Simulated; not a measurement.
**Band gap of OsClF (1T monolayer (Janus)) from density functionals to GW**

Aim: the gap of OsClF (1T monolayer (Janus)) at several levels of theory on one structure, with the time that each takes.

Program: an electronic-structure code. Level of theory: density functionals, hybrids and G0W0, plane waves, PAW. Results are calculated unless marked as measured.

## (1) The structure

The cell holds 3 atoms: 1 Os, 1 F and 1 Cl. Its edges and angles: a = 3.437 Å, b = 3.437 Å, c = 27.400 Å, α = 90.0°, β = 90.0°, γ = 120.0°. Vacuum lies along c.

The structure was relaxed with PBEsol. In the band run's own cell and settings the largest force is 0.25 eV/Å. The runs that relaxed it are not among those shown. Spin-orbit coupling is left out unless a step names it. The default PAW set here is soft_2. Its files were made with PBE. The Coulomb interaction is cut off across the vacuum.

## (2) PBEsol on the 6×6×1 mesh

Levels along a band path and on the mesh show where this functional puts the band edges.

This step: DFT, PBEsol, plane waves, PAW.

input.yaml reads:

```yaml
crystal:
  lattice:
    - [3.436665523, 0.0, 0.0]
    - [-1.7183327615, 2.9762396473, 0.0]
    - [0.0, 0.0, 27.4]
  atoms:
    - { symbol: Os, position: [0.0, 0.0, 0.4997844686] }
    - { symbol: F, position: [0.3333333333, 0.6666666667, 0.5383268883] }
    - { symbol: Cl, position: [0.6666666667, 0.3333333333, 0.4616731117] }
  periodic: [true, true, false]
kpoints:
  mp_grid: { grid: [6, 6, 1] }
  band_path:
    path:
      - [0, 0, 0]
      - [0.5, 0, 0]
      - [0.3333333333333, 0.3333333333333, 0]
      - [0, 0, 0]
    npoints: 10
hamiltonian:
  xc: pbesol
scf:
  occupations: { method: fermi_dirac, width: 0.02 }
  n_extra_bands: 5
output:
  eigenvalues: true
  forces: true
  stress: true
  write_density: true
  write_potential: true
  elf: true
  volumetric_format: npy
```

Command:

```console
$ dft run input.yaml --threads 8 --pin off --max-ram 13824MiB --backend cpu --events-out ev --progress --plain --runs-dir out
```

Numbers of over 12 decimals in the logs are rounded to 6 here.

What it wrote:

```text
scf.n_extra_bands = 5 over 15 filled bands (N_el = 30.0): the run solves 20 bands
Engine: dft, aarch64-unknown-linux-gnu
Pseudopotentials: kind: paw
Pseudopotential: Os, paw, valence charge 16, recommended cutoff 420 eV (normal), Os.paw
Pseudopotential: F, paw, valence charge 7, recommended cutoff 420 eV (normal), F.paw
Pseudopotential: Cl, paw, valence charge 7, recommended cutoff 420 eV (normal), Cl.paw
Functional definition: PBEsol
  exchange = pbesol_x
  correlation = pbesol_c
Crystal: 3 atoms, lattice volume = 280.257 Å³
Basis set: ecut = 420 eV, 5431 PW (Γ), exchange–correlation on 48×48×384 points (8 copies of the dense FFT grid, shifted against one another)
Bands: 20, of which v1, the nominal top of the filled ones, is band 15 counted from 1 (14 counted from 0)
Symmetry: 6 space group operations
Space group: P3m1 (ITA 156), of the structure as read, at distance tolerance 6.5e-5 Å
k-points: 7 of 36 (time reversal used)
Non-local potential: Os, projectors of the file, l = 0: 3, l = 1: 2, l = 2: 2, l = 3: 1
Non-local potential: F, projectors of the file, l = 0: 2, l = 1: 2, l = 2: 1
Non-local potential: Cl, projectors of the file, l = 0: 2, l = 1: 2, l = 2: 2
PAW form: soft (Blöchl's): semilocal exchange-correlation on the pseudo side does not see the compensation charge
PAW frozen core: Os, regenerated for the run's functional, and the local potential with it (the file was generated under x = pbe(κ = 0.804, μ = 0.219515), c = pbe(β = 0.066725))
PAW frozen core: F, regenerated for the run's functional, and the local potential with it (the file was generated under x = pbe(κ = 0.804, μ = 0.219515), c = pbe(β = 0.066725))
PAW frozen core: Cl, regenerated for the run's functional, and the local potential with it (the file was generated under x = pbe(κ = 0.804, μ = 0.219515), c = pbe(β = 0.066725))
PAW one-centre angular grid: Os, 590 points (default); XC on 64 Gauss nodes
PAW one-centre angular grid: F, 110 points (default); XC on 64 Gauss nodes
PAW one-centre angular grid: Cl, 110 points (default); XC on 64 Gauss nodes
Initial density: superposition of atomic densities (neutral atoms: chi_scale 0, normalization atom), corrected by the library's trained network
Initial wavefunctions: pseudopotential atomic-orbital guess
Functional: x = pbesol(κ = 0.804, μ = 0.123457), c = pbesol(β = 0.046)
SCF iter   1: F=—  HF=-13109.786313 eV  |F-HF|=—  |Δ(HF+E_count)|=         —  Δρ=5.48e-3  dr2=1.16e-1  ethr=1.77e-3  ⟨swp⟩=14.1  Hψ=1243  notcnv=0
preconditioner: auto → none  [insulator: Δε(μ)=1.353 eV  Ē_g=10.250 eV  σ=0.020 eV  W_gap=1.00  n_scr=16 (ndim 8)  ℏωp=9.9 eV  f_vac=0.810  D(μ)=0.00/eV (n_scr^D=0)  ε∞_Penn≈1.9]
SCF iter   2: F=—  HF=-13109.802627 eV  |F-HF|=—  |Δ(HF+E_count)|=   1.63e-2  Δρ=4.31e-3  dr2=2.56e-1  ethr=3.88e-4  ⟨swp⟩=4.4  Hψ=401  notcnv=0  defer=7
SCF iter   3: F=—  HF=-13109.765442 eV  |F-HF|=—  |Δ(HF+E_count)|=   3.72e-2  Δρ=1.84e-3  dr2=8.48e-3  ethr=3.88e-4  ⟨swp⟩=3.3  Hψ=245  notcnv=0  defer=7
SCF iter   4: F=—  HF=-13109.766145 eV  |F-HF|=—  |Δ(HF+E_count)|=   7.03e-4  Δρ=9.55e-4  dr2=1.54e-3  ethr=2.83e-5  ⟨swp⟩=4.1  Hψ=381  notcnv=0  defer=7
SCF iter   5: F=—  HF=-13109.766527 eV  |F-HF|=—  |Δ(HF+E_count)|=   3.82e-4  Δρ=3.31e-4  dr2=2.33e-4  ethr=5.14e-6  ⟨swp⟩=3.4  Hψ=287  notcnv=0  defer=7
SCF iter   6: F=—  HF=-13109.766607 eV  |F-HF|=—  |Δ(HF+E_count)|=   7.99e-5  Δρ=1.15e-4  dr2=2.84e-5  ethr=7.77e-7  ⟨swp⟩=3.3  Hψ=290  notcnv=0  defer=7
SCF iter   7: F=—  HF=-13109.766663 eV  |F-HF|=—  |Δ(HF+E_count)|=   5.57e-5  Δρ=2.86e-5  dr2=1.06e-6  ethr=9.45e-8  ⟨swp⟩=3.1  Hψ=316  notcnv=0  defer=7
SCF iter   8: F=—  HF=-13109.766668 eV  |F-HF|=—  |Δ(HF+E_count)|=   4.59e-6  Δρ=7.76e-6  dr2=1.20e-7  ethr=3.54e-9  ⟨swp⟩=4.0  Hψ=335  notcnv=0  defer=7
SCF iter   9: F=-13109.766668 eV  HF=-13109.766668 eV  |F-HF|=3.24e-10  |Δ(HF+E_count)|=   8.13e-8  Δρ=1.54e-6  dr2=3.76e-9  ethr=3.33e-10  ⟨swp⟩=26.3  Hψ=1488  notcnv=0
SCF 1 converged in 9 iterations: F = -13109.766668 eV  dr2 = 3.76e-9
[...]
NSCF: frozen V_eff on 31 k-points
WARN: The output density's exchange-correlation potential varies sharply where the density is thin. Do not read a vacuum level from v_tot or v_xc, or from such a field of the output density. On a cell that repeats whose density bears no net charge and no dipole along the vacuum's axis use v_es (v_loc + v_h of the components); under efield.dipole_correction with no amplitude use v_es + v_field, which holds any externa [...]
SCF converged after 9 iterations
Free energy (F): -13109.766668 eV
Harris-Foulkes:  -13109.766668 eV  (|F-HF|=3.24e-10)
Internal energy: -13109.766668 eV  (E = F + TS)
E sigma→0 (E₀):  -13109.766668 eV
Fermi energy:    -4.172578 eV
--- Per-component energies (eV) ---
  E_band       = -755.636032
  E_kinetic    = 936.967197
  E_local      = -48730.694105  (includes V_loc(G=0)·N_el)
  E_nonlocal   = 104.223400
  E_hartree    = 23857.634604
  E_xc         = -448.608003
  E_vxc        = -504.917774  (∫ρ·V_xc dr)
  E_paw        = -9716.159893  (= ΣΔE_a)
  E_vpaw       = -276.482161  (= ΣTr[D̂ρ^β])
  E_aug_tail   = 0.002090  (compensation charges beyond the density's cutoff)
  E_ewald      = 20886.499234
  E_core_change = 0.368808  (= ΣΔE_core)
  E_smearing   = -0.000000  (= −TS)
  E_closure    = 0.000000  (closes the sum)
  Σ components = -13109.766668   (vs F -13109.766668, Δ=0.00e0)
--- Forces (eV/Å), atoms counted from 1 ---
  atom   1  Os    -0.00000000     0.00000000     0.00640275
  atom   2  F     -0.00000000     0.00000000    -0.00361009
  atom   3  Cl    -0.00000000     0.00000000    -0.00276768
  max |Σ_I F_I| component: 2.50e-5 eV/Å
--- 2D stress c σ (N/m, compression-positive) ---
        0.004977      -0.000000       0.000000
       -0.000000       0.004977       0.000000
        0.000000       0.000000       0.000000
  P = ½ c Tr σ = 0.0050 N/m
--- Band table (eV; the first three rows and the last of 7) ---
  k-point 0: bands = [... 11 lower, -9.8817, -6.3363, -6.3363, -4.9457, -2.2990 (-2.2990°), -2.2990 (-2.2990°), -2.1510 (-2.1510°), -0.7838, ... 1 higher]
  k-point 1: bands = [... 11 lower, -9.7138, -6.2786, -5.9646, -4.8825, -3.0113, -2.4101, -1.4156 (-1.4157°), -0.2611, ... 1 higher]
  k-point 2: bands = [... 11 lower, -9.8187, -6.1912, -5.4334, -5.2259, -3.3375, -2.5145, 0.2193 (0.2192°), 0.3934, ... 1 higher]
  k-point 6: bands = [... 11 lower, -10.5763, -5.8722, -5.6769, -5.2242, -3.2444, -2.4931, 1.0355, 2.2163, ... 1 higher]
  ° read free of the cell's end (the report's vacuum.weakly_bound_levels)
```

The job ended after 3.7 s (8 threads of Arm Neoverse N1, shared host; peak memory 0.61 GiB; 22 s of CPU time).

This step gave:

| Property | Result |
| --- | --- |
| filled bands | 15 |
| gap | 1.373 eV |
| valence top at | k = (0.150, 0.000, 0.000) |
| conduction bottom at | k = (0.233, 0.233, 0.000) |
| least direct gap | 1.742 eV |
| cell height | 27.40 Å |
| thickness between outer atoms | 2.100 Å |
| ionisation potential (top face) | 5.525 eV |
| electron affinity (top face) | 4.153 eV |

Over mesh and path the gap is 1.373 eV, from k = (0.150, 0.000, 0.000) to k = (0.233, 0.233, 0.000). The least direct gap found is 1.742 eV, at k = (0.200, 0.200, 0.000). On the 6×6×1 mesh alone the same run gives 1.424 eV, so that mesh misses an edge of PBEsol: 1.424 − 1.373 = +0.051 eV. The program's warnings for this run: xc potential rough in thin density.

## (3) PBEsol+SOC on the 9×9×1 mesh

This run has two-component orbitals with spin-orbit coupling.

This step: DFT, PBEsol with spin-orbit coupling, plane waves, PAW.

input.yaml, the sections that differ from step 2:

```yaml
kpoints:
  mp_grid: { grid: [9, 9, 1] }
  band_path:
    path:
      - [0, 0, 0]
      - [0.5, 0, 0]
      - [0.3333333333333, 0.3333333333333, 0]
      - [0, 0, 0]
    npoints: 10
scf:
  occupations: { method: fixed }
  n_extra_bands: 10
magnetization:
  noncollinear: true
  spin_orbit: true
output:
  eigenvalues: true
  forces: true
  stress: true
# crystal, hamiltonian: as in step 2
```

What it wrote:

```text
[...]
non-collinear run that drives no moment, with spin-orbit: no starting moment large enough to seed its density (crystal.atoms[].spin), no starting occupations that ask for one, no magnetisation constraint and no magnetic field, so the semilocal B_xc is pinned to zero
Crystal: 3 atoms, lattice volume = 280.257 Å³
Basis set: ecut = 420 eV, 5431 PW (Γ), exchange–correlation on 48×48×384 points (8 copies of the dense FFT grid, shifted against one another)
Bands: 40, of which v1, the nominal top of the filled ones, is band 30 counted from 1 (29 counted from 0)
Symmetry: 6 space group operations + 6 with time reversal
[...]
k-points: 12 of 81 (time reversal used)
Projection manifold: j_resolved (fully-relativistic pseudo-atomic orbitals)
[...]
atom   2  F     -0.00000000     0.00000000    -0.01753532
  atom   3  Cl    -0.00000000     0.00000000    -0.23314735
  max |Σ_I F_I| component: 4.37e-5 eV/Å
--- 2D stress c σ (N/m, compression-positive) ---
        0.764107      -0.000000       0.000000
       -0.000000       0.764107       0.000000
        0.000000       0.000000       0.000000
  P = ½ c Tr σ = 0.7641 N/m
--- Band table (eV; the first three rows and the last of 12) ---
  k-point 0: bands = [... 26 lower, -6.3481, -6.3481, -4.8867, -4.8867, -2.3908 (-2.3908°), -2.3908 (-2.3908°), -2.2121 (-2.2121°), -2.2121 (-2.2121°), ... 6 higher]
  k-point 1: bands = [... 26 lower, -6.2128, -6.1742, -4.8948, -4.7408, -2.8040, -2.7004, -2.2982 (-2.2982°), -2.2394 (-2.2394°), ... 6 higher]
  k-point 2: bands = [... 26 lower, -5.8921, -5.8250, -4.9939, -4.7425, -3.3193, -3.0566, -2.4389, -2.3191, ... 6 higher]
  k-point 11: bands = [... 26 lower, -5.9655, -5.3347, -5.2523, -5.0582, -3.3861, -3.1388, -2.4522, -2.2559, ... 6 higher]
  ° read free of the cell's end (the report's vacuum.weakly_bound_levels)
[key lines of the parts left out:]
SCF converged after 10 iterations
Magnetization: |M| = 0.0000 μB,  M = (+0.0000, +0.0000, +0.0000) μB
Free energy (F): -13138.502272 eV
Fermi energy:    -4.699745 eV
```

Wall time 22 s (8 threads); peak memory 1.7 GiB; 2.8 min of CPU time.

Numbers from this step:

- filled bands: 30
- gap: 1.133 eV
- valence top at: k = (0.100, 0.100, 0.000)
- conduction bottom at: k = (0.200, 0.200, 0.000)
- least direct gap: 1.342 eV
- cell height: 27.40 Å
- thickness between outer atoms: 2.100 Å
- ionisation potential (top face): 5.343 eV
- electron affinity (top face): 4.210 eV

Over mesh and path the gap is 1.133 eV, from k = (0.100, 0.100, 0.000) to k = (0.200, 0.200, 0.000). The least direct gap found is 1.342 eV, at k = (0.167, 0.167, 0.000). On the 9×9×1 mesh alone the same run gives 1.149 eV, so that mesh misses an edge of PBEsol+SOC: 1.149 − 1.133 = +0.016 eV. PBEsol+SOC against PBEsol: 1.133 − 1.373 = −0.240 eV. The runs also differ in mesh (6×6×1 and 9×9×1), and the valence top and conduction bottom lie at other k points, so how much of this comes from spin-orbit coupling alone is not known.

## (4) HSE06 on the 6×6×1 mesh

HSE06 mixes in a quarter of exact exchange at short range.

This step: DFT, HSE06, plane waves, PAW.

input.yaml reads:

```yaml
crystal:
  lattice:
    - [3.436665523, 0.0, 0.0]
    - [-1.7183327615, 2.9762396473, 0.0]
    - [0.0, 0.0, 27.4]
  atoms:
    - { symbol: Os, position: [0.0, 0.0, 0.4997844686] }
    - { symbol: F, position: [0.3333333333, 0.6666666667, 0.5383268883] }
    - { symbol: Cl, position: [0.6666666667, 0.3333333333, 0.4616731117] }
  periodic: [true, true, false]
kpoints:
  mp_grid: { grid: [6, 6, 1] }
  band_path:
    path:
      - [0.0, 0.0, 0.0]
      - [0.5, 0.0, 0.0]
      - [0.3333333333, 0.3333333333, 0.0]
      - [0.15, 0.0, 0.0]
      - [0.2333333333, 0.2333333333, 0.0]
      - [0.2, 0.2, 0.0]
    npoints: 1
hamiltonian:
  xc: hse06
scf:
  occupations: { method: fixed }
  n_extra_bands: 5
  convergence: { dr2_threshold: 1.0e-10 }
output:
  eigenvalues: true
```

What it wrote:

```text
[...]
davidson cushion auto → on  (no smearing: the cushion is to keep the highest requested band from converging to the state above it; pin scf.eigensolver.cushion to override)
Crystal: 3 atoms, lattice volume = 280.257 Å³
Basis set: ecut = 420 eV, 5431 PW (Γ)
Bands: 20, of which v1, the nominal top of the filled ones, is band 15 counted from 1 (14 counted from 0)
Symmetry: 6 space group operations
[...]
k-points: 7 of 36 (time reversal used)
[...]
k-point 0: bands = [... 11 lower, -11.2098, -7.2476, -7.2476, -5.7135, -1.7323, -1.4539, -1.4539, -0.6711, ... 1 higher]
  k-point 1: bands = [... 11 lower, -11.0197, -7.1776, -6.8917, -5.7120, -2.2937, -1.5497, -1.0006, -0.0860, ... 1 higher]
  k-point 2: bands = [... 11 lower, -11.1033, -7.0822, -6.3719, -6.0684, -2.6185, -1.6407, 0.4751, 1.1852, ... 1 higher]
  k-point 6: bands = [... 11 lower, -11.8248, -6.8846, -6.4224, -6.1315, -2.6093, -1.5225, 1.8967, 2.7456, ... 1 higher]
  the weakly bound empty levels are not read free of the cell's end (exact_exchange)
[key lines of the parts left out:]
Free energy (F): -13272.060986 eV
Fermi energy:    -5.711951 eV
```

The job ended after 70 s (8 threads; peak memory 3.5 GiB).

Numbers from this step:

- gap: 3.015 eV
- valence top at: k = (0.150, 0.000, 0.000)
- conduction bottom at: k = (0.233, 0.233, 0.000)
- least direct gap: 3.396 eV
- ionisation potential (top face): 6.388 eV
- electron affinity (top face): 3.373 eV
- exact-exchange fraction: 0.25

Over mesh and listed points the gap is 3.015 eV, from k = (0.150, 0.000, 0.000) to k = (0.233, 0.233, 0.000). The least direct gap found is 3.396 eV, at k = (0.167, 0.167, 0.000). On the 6×6×1 mesh alone the same run gives 3.061 eV, so that mesh misses an edge of HSE06: 3.061 − 3.015 = +0.046 eV. HSE06 against PBEsol: 3.015 − 1.373 = +1.642 eV, with the same mesh, files and cutoff, and both edges at the same k points.

## (5) PBE0 on the 6×6×1 mesh

PBE0 mixes in a quarter of exact exchange at all distances.

This step: DFT, PBE0, plane waves, PAW.

Edit input.yaml of step 4 so:

```diff
@@ -22,3 +22,3 @@
 hamiltonian:
-  xc: hse06
+  xc: pbe0
 scf:
@@ -26,3 +26,2 @@
   n_extra_bands: 5
-  convergence: { dr2_threshold: 1.0e-10 }
 output:
```

What it wrote:

```text
[...]
Crystal: 3 atoms, lattice volume = 280.257 Å³
Basis set: ecut = 420 eV, 5431 PW (Γ)
Bands: 20, of which v1, the nominal top of the filled ones, is band 15 counted from 1 (14 counted from 0)
Symmetry: 6 space group operations
[...]
k-points: 7 of 36 (time reversal used)
[...]
SCF iter   1: F=—  HF=-13269.886168 eV  |F-HF|=—  |Δ(HF+E_count)|=         —  Δρ=4.32e-3  dr2=1.04e-1  ethr=1.77e-3  ⟨swp⟩=15.7  Hψ=816  notcnv=0
[...]
k-point 0: bands = [... 11 lower, -11.6132, -7.6491, -7.6491, -6.1069, -1.4102, -1.0587, -1.0587, -0.5089, ... 1 higher]
  k-point 1: bands = [... 11 lower, -11.4268, -7.5807, -7.2913, -6.1044, -1.9126, -1.1552, -0.6995, 0.0704, ... 1 higher]
  k-point 2: bands = [... 11 lower, -11.5097, -7.4854, -6.7680, -6.4622, -2.2341, -1.2461, 0.7523, 1.5435, ... 1 higher]
  k-point 6: bands = [... 11 lower, -12.2303, -7.2893, -6.8132, -6.5302, -2.2196, -1.1229, 2.2765, 3.1062, ... 1 higher]
  the weakly bound empty levels are not read free of the cell's end (exact_exchange)
[key lines of the parts left out:]
Free energy (F): -13269.754516 eV
Fermi energy:    -6.104414 eV
```

Elapsed: 71 s, on 8 threads; peak memory 3.5 GiB; 8.5 min of CPU time.

Numbers from this step:

```
gap                             : 3.790 eV
valence top at                  : k = (0.150, 0.000, 0.000)
conduction bottom at            : k = (0.233, 0.233, 0.000)
least direct gap                : 4.172 eV
ionisation potential (top face) : 6.782 eV
electron affinity (top face)    : 2.993 eV
exact-exchange fraction         : 0.25
```

Over mesh and listed points the gap is 3.790 eV, from k = (0.150, 0.000, 0.000) to k = (0.233, 0.233, 0.000). The least direct gap found is 4.172 eV, at k = (0.167, 0.167, 0.000). On the 6×6×1 mesh alone the same run gives 3.839 eV, so that mesh misses an edge of PBE0: 3.839 − 3.790 = +0.049 eV. PBE0 against HSE06: 3.790 − 3.015 = +0.775 eV, with the same mesh, files and cutoff, and both edges at the same k points.

## (6) G0W0@PBEsol, 6×6×1 mesh, 372 empty bands, screening to 70 eV

G0W0 replaces the xc potential by a self-energy built once from the orbitals of the start. Levels are corrected in the window of bands that the input names, at points of the mesh.

This step: G0W0 on PBEsol, plane waves, PAW.

input.yaml reads:

```yaml
crystal:
  lattice:
    - [3.436665523, 0.0, 0.0]
    - [-1.7183327615, 2.9762396473, 0.0]
    - [0.0, 0.0, 27.4]
  atoms:
    - { symbol: Os, position: [0.0, 0.0, 0.4997844686] }
    - { symbol: F, position: [0.3333333333, 0.6666666667, 0.5383268883] }
    - { symbol: Cl, position: [0.6666666667, 0.3333333333, 0.4616731117] }
  periodic: [true, true, false]
kpoints:
  mp_grid: { grid: [6, 6, 1] }
hamiltonian:
  xc: pbesol
scf:
  occupations: { method: fixed }
  convergence: { dr2_threshold: 1.0e-10 }
gw:
  n_empty_bands: 372
  ecut_chi: 70.0
  qp_bands: [v2, c2]
  qp_kpoints: band_edges
  screening: { model: contour_deformation }
```

What it wrote:

```text
[...]
Crystal: 3 atoms, lattice volume = 280.257 Å³
Basis set: ecut = 420 eV, 5431 PW (Γ)
Bands: 19, of which v1, the nominal top of the filled ones, is band 15 counted from 1 (14 counted from 0)
Symmetry: 6 space group operations
[...]
k-points: 7 of 36 (time reversal used)
[...]
2    14     -5.4333   -26.5921     3.4319   -23.0287  0.6498    -5.5660    -5.5648  root
[...]
6    14     -5.6768   -25.8148     2.8178   -22.8936  0.6537    -5.7808    -5.7802  root
     6    15     -5.2241   -26.3244     3.4462   -22.6859  0.6592    -5.4187    -5.4164  root
     6    16     -3.2443   -18.1385    -3.6857   -22.6788  0.6695    -2.3317    -2.3898  root
     6    17     -2.4930   -19.1533    -4.9912   -25.0377  0.6340    -1.5085    -1.5997  root
[key lines of the parts left out:]
SCF converged after 11 iterations
Free energy (F): -13109.766772 eV
Fermi energy:    -4.882430 eV
```

Run time: 2.4 min. Hardware: 8 threads; peak memory 4.9 GiB; 18 min of CPU time.

Numbers from this step:

| Property | Result |
| --- | --- |
| bands summed | 387 |
| plane waves in the screening matrix | 391 |
| G0W0 gap over the corrected points | 2.551 eV |
| k of the valence top | 0, 0.1667, 0 |
| k of the conduction bottom | 0, -0.5, 0 |
| starting gap on the mesh | 1.424 eV |
| Z at the valence top | 0.6602 |
| Z at the conduction bottom | 0.6746 |
| least direct G0W0 gap over the corrected points | 2.800 eV |

Over all 7 irreducible mesh points the G0W0 gap is 2.551 eV, from k = (0.000, 0.167, 0.000) to k = (0.000, -0.500, 0.000). The PBEsol gap of this run on the mesh is 1.424 eV. The two states that bound the G0W0 gap lie that far apart at the start, so the correction of the gap is 2.551 − 1.424 = +1.127 eV. The program marks 1 of the 28 corrected levels as in doubt (Z under floor), neither edge state among them.

[end of part 1 of 2]

[Paths, hosts, dates, memory and timing lines, banners, echoed tables and standing remarks are left out of the program output.]

[Logs are printed without paths, hosts, clocks, repeated set-up lines and the standing remarks that a program may print on its own settings, such as how far it seeks lower states.]

[Runs of the session that timed out or met a known fault of the program may be left out.]

[Cells called generated may have been cut or substituted from an entry of the Crystallography Open Database or the Materials Project.]

[Hosts, paths, dates, database ids (printed as entryN), source tags and the programs' standing remarks are cut or masked in the printed files.]
